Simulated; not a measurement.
Records of electronic-structure calculations.

**Simulated STM of Pd(310)**

The cell holds 15 atoms: 15 Pd. Cell: a = 3.890 Å, b = 6.151 Å, c = 25.611 Å, α = 90.0°, β = 90.0°, γ = 90.0°. Vacuum lies along c.

* method: plane-wave DFT, PBE, built-in PAW; Tersoff-Hamann images (and 2 further levels or steps)
* program: unnamed code
* settings of one run: cutoff 420 eV, 16×10×1 k-mesh, Fermi-Dirac occupations, smearing width 0.05 eV, surface Pd(310), biases (-0.2, -0.7, -1.5, 0.2, 0.7, 1.5) V, heights (3, 4.5) Å
* cost: 4 runs, 16 min in all on 4 threads of Arm Neoverse V1, shared host (the runs of this entry)
* notes: The program’s warnings: xc potential rough in thin density. The in-plane cell was held at the value typed in, not relaxed. Spin-orbit coupling is left out, which matters for the bands of elements this heavy.
* work function: 4.87 eV
* filled states, sample bias -0.2 V, setpoint the mean density at 3 Å: corrugation 0.94 Å, highest over Pd
* filled states, sample bias -0.2 V, setpoint the mean density at 4.5 Å: corrugation 0.59 Å, highest over Pd
* filled states, sample bias -0.7 V, setpoint the mean density at 3 Å: corrugation 0.82 Å, highest over Pd
* filled states, sample bias -0.7 V, setpoint the mean density at 4.5 Å: corrugation 0.48 Å, highest over Pd
* filled states, sample bias -1.5 V, setpoint the mean density at 3 Å: corrugation 0.75 Å, highest over Pd
* filled states, sample bias -1.5 V, setpoint the mean density at 4.5 Å: corrugation 0.44 Å, highest over Pd
* empty states, sample bias +0.2 V, setpoint the mean density at 3 Å: corrugation 1.0 Å, highest over Pd
* empty states, sample bias +0.2 V, setpoint the mean density at 4.5 Å: corrugation 0.71 Å, highest over Pd
* empty states, sample bias +0.7 V, setpoint the mean density at 3 Å: corrugation 0.78 Å, highest over Pd
* empty states, sample bias +0.7 V, setpoint the mean density at 4.5 Å: corrugation 0.45 Å, highest over Pd
* empty states, sample bias +1.5 V, setpoint the mean density at 3 Å: corrugation 0.75 Å, highest over Pd
* empty states, sample bias +1.5 V, setpoint the mean density at 4.5 Å: corrugation 0.47 Å, highest over Pd

The bright spots lie over Pd in the filled states and over Pd in the empty states, with corrugations from 0.44 to 1.0 Å. Between 3 and 5 Å the density falls as exp(−2κz) with κ from 1.07 to 1.28 Å⁻¹, so the current drops by a factor of 8.4 to 13 per ångström.

[Hosts, paths, dates, database ids (printed as entryN), source tags and the programs' standing remarks are cut or masked in the printed files.]
